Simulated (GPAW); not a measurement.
# 1T-PtTe2 monolayer in an electric field, part 3 of 3

How does 1T-PtTe2 monolayer screen a perpendicular field?

GPAW 26.7.0; GPAW, PAW setups; layer in a repeated cell with vacuum, relaxation of atoms and in-plane cell (the session's first sound run).

So far, dipole along the normal (e·Å): step 2 (relaxing the atoms) -1.8e-4; step 3 (the slab's potential) -9.5e-4; step 4 (field on) -0.0852; step 5 (In a field) -0.0426.

## (8) In a field (continued)

Level of this step: GPAW, PAW setups; slab in vacuum (GPAW).

The electrostatic potential energy of an electron (without an applied field's), less the Fermi level, planar mean by z:

```
z (Å)  electrostatic potential energy of an electron (without an applied field's), less the Fermi level, planar mean (eV)
  0.0                                                                                                                4.44
  0.5                                                                                                                4.71
  1.0                                                                                                                4.71
  1.5                                                                                                                4.71
  2.0                                                                                                                4.71
  2.5                                                                                                                4.71
  3.0                                                                                                                4.71
  3.5                                                                                                                4.71
  4.0                                                                                                                4.71
  4.5                                                                                                                4.71
  5.0                                                                                                                4.69
  5.5                                                                                                                4.65
  6.0                                                                                                                4.47
  6.5                                                                                                                3.82
  7.0                                                                                                                1.41
  7.5                                                                                                               -6.40
  8.0                                                                                                               -15.6
  8.5                                                                                                               -9.16
  9.0                                                                                                               -9.35
  9.5                                                                                                               -12.4
 10.0                                                                                                               -7.66
 10.5                                                                                                               -13.1
 11.0                                                                                                               -13.3
 11.5                                                                                                               -2.38
 12.0                                                                                                                2.39
 12.5                                                                                                                3.70
 13.0                                                                                                                4.04
 13.5                                                                                                                4.13
 14.0                                                                                                                4.15
 14.5                                                                                                                4.16
 15.0                                                                                                                4.16
 15.5                                                                                                                4.16
 16.0                                                                                                                4.16
 16.5                                                                                                                4.16
 17.0                                                                                                                4.16
 17.5                                                                                                                4.16
 18.0                                                                                                                4.16
 18.5                                                                                                                4.23
```

The dipole is now 0.0426 e Å, against -9.5e-4 in the run without a field.

## (9) Field on

The input, run.py:

```python
import json
import numpy as np
from ase import Atoms
from gpaw import GPAW, PW
from gpaw.external import ConstantElectricField

slab = Atoms(
    ['Te', 'Pt', 'Te'],
    positions=[
        [2.00688, 1.15867, 8.00000],
        [-0.00000, 0.00000, 9.38908],
        [-0.00000, 2.31734, 10.77817]],
    cell=[[4.01375, 0.0, 0.0], [-2.00688, 3.47601, 0.0], [0.0, 0.0, 18.7782]],
    pbc=[True, True, False])

slab.calc = GPAW(mode=PW(400), xc='PBE', kpts={'size': (9, 9, 1), 'gamma': True},
                 occupations={'name': 'fermi-dirac', 'width': 0.05}, nbands='160%',
                 convergence={'density': 1e-05}, maxiter=200,
                 poissonsolver={'dipolelayer': 'xy'},
                 external=ConstantElectricField(0.2, [0, 0, 1]),
                 symmetry={'tolerance': 1e-3}, txt='slab.txt')
result = {}
energy = slab.get_potential_energy()
fermi = slab.calc.get_fermi_level()
v = slab.calc.get_electrostatic_potential().mean((0, 1)) - fermi
n = slab.calc.get_pseudo_density().mean((0, 1))
L = slab.cell[2, 2]
z = np.arange(len(v)) * L / len(v)
low, high = slab.positions[:, 2].min(), slab.positions[:, 2].max()
below, above = np.interp([low - 5.8, high + 5.8], z, v)
slopes = [np.interp(x, z, np.gradient(v, z)) for x in (low - 5.8, high + 5.8)]
eps = np.array([[slab.calc.get_eigenvalues(k, s) for k in range(len(slab.calc.get_ibz_k_points()))]
                for s in range(slab.calc.get_number_of_spins())]) - fermi
top, bottom = eps[eps < 0].max(), eps[eps > 0].min()
dipole = slab.get_dipole_moment()[2]
print(f'energy {energy:.4f} eV, Fermi level {fermi:.4f} eV, dipole {dipole:.5f} e A')
print(f'potential 5.8 A off the faces, from the Fermi level: lower {below:.4f} eV, upper {above:.4f} eV')
print(f'slope of the potential there: lower {slopes[0]:.5f}, upper {slopes[1]:.5f} eV/A')
print(f'nearest levels on the mesh: {top:.4f} and {bottom:.4f} eV')
print('magnetic moment', round(slab.get_magnetic_moment(), 3))
result.update(energy=energy, fermi=fermi, dipole=dipole, below=below, above=above, slopes=slopes, edges=[top, bottom],
              z=z.tolist(), v=v.tolist(), n=n.tolist(), positions=slab.positions.tolist(),
              forces=slab.get_forces(apply_constraint=False).tolist(), moments=slab.get_magnetic_moments().tolist())
json.dump(result, open('result.json', 'w'))
```

Started as:

```
> OMP_NUM_THREADS=1 OPENBLAS_NUM_THREADS=1 python run.py
```

The log of the run:

```text
energy -13.9063 eV, Fermi level -0.8125 eV, dipole 0.08517 e A
potential 5.8 A off the faces, from the Fermi level: lower 4.9937 eV, upper 3.8885 eV
slope of the potential there: lower 0.00006, upper 0.00003 eV/A
nearest levels on the mesh: -0.3346 and 0.3946 eV
magnetic moment 0.0
```

Run time: 61 s. Hardware: 1 thread of Intel Xeon Platinum 8375C at 2.90GHz (Ice Lake), shared host; peak memory 0.3 GiB.

The dipole is now 0.0852 e Å, against -9.5e-4 in the run without a field.

## (10) Field on

run.py: that of step 9 with these lines changed.

```diff
@@ -19,3 +19,3 @@
                  poissonsolver={'dipolelayer': 'xy'},
-                 external=ConstantElectricField(0.2, [0, 0, 1]),
+                 external=ConstantElectricField(0.3, [0, 0, 1]),
                  symmetry={'tolerance': 1e-3}, txt='slab.txt')
```

The log of the run:

```text
energy -13.9169 eV, Fermi level -0.8166 eV, dipole 0.12785 e A
potential 5.8 A off the faces, from the Fermi level: lower 5.2768 eV, upper 3.6178 eV
slope of the potential there: lower 0.00007, upper 0.00007 eV/A
nearest levels on the mesh: -0.3345 and 0.3944 eV
magnetic moment 0.0
```

The job ended after 60 s (1 thread; peak memory 0.3 GiB).

The dipole is now 0.128 e Å, against -9.5e-4 in the run without a field.

## (11) The series

The members are put on one axis.

This step: induced dipole against applied field (GPAW 26.7.0).

Dipole along the normal against field:

```
field (V/Å)  dipole along the normal (e·Å)
     -0.200                        -0.0852
     -0.100                        -0.0426
     -0.050                        -0.0213
      0.000                        -9.5e-4
      0.050                         0.0213
      0.100                         0.0426
      0.200                         0.0852
      0.300                          0.128
```

## (12) Summary of results

```
work function, upper and lower face (Fermi level placed in the gap by the smearing) : 4.439 and 4.434 eV
ionisation energy from the upper face (highest filled level on the mesh)            : 4.77 eV
electron affinity from the upper face (lowest empty Kohn-Sham level on the mesh)    : 4.04 eV
dipole along the normal                                                             : -9.5e-4 e Å, near the numerical noise
induced dipole per field                                                            : 0.426 e Å per V/Å
out-of-plane polarisability per area, α/(ε0 A)                                      : 5.52 Å
```

The field induces 0.426 e Å per V/Å, a polarisable thickness α/(ε0 A) of 5.52 Å beside 2.78 Å between the outermost nuclei. A perfect conductor would give the distance between its two image planes; a dielectric of thickness t gives t(1 - 1/ε). The levels nearest the Fermi level on the mesh lie 0.729 eV apart, so the slab is gapped there: the smearing puts the Fermi level inside the gap, and from either face the ionisation energy is the work function plus 0.33 eV. Both are Kohn-Sham levels on the mesh, and semilocal gaps are too small, so the affinity tends to come out too large and the ionisation energy too small. The induced dipole is linear in the field over this range. With elements this heavy, spin-orbit coupling can move band edges by tenths of an eV. The small printed dipole stands for a step of 12 meV from the lower to the upper face, and the probes find 5.1 meV; values this small are near the numerical noise of both. The layer's cell and atoms come from the relaxation; spin-orbit coupling and temperature are left out.

[Logs are printed without paths, hosts, clocks, repeated set-up lines and the standing remarks that a program may print on its own settings, such as how far it seeks lower states.]

[Hosts, paths, dates, database ids (printed as entryN), source tags and the programs' standing remarks are cut or masked in the printed files.]
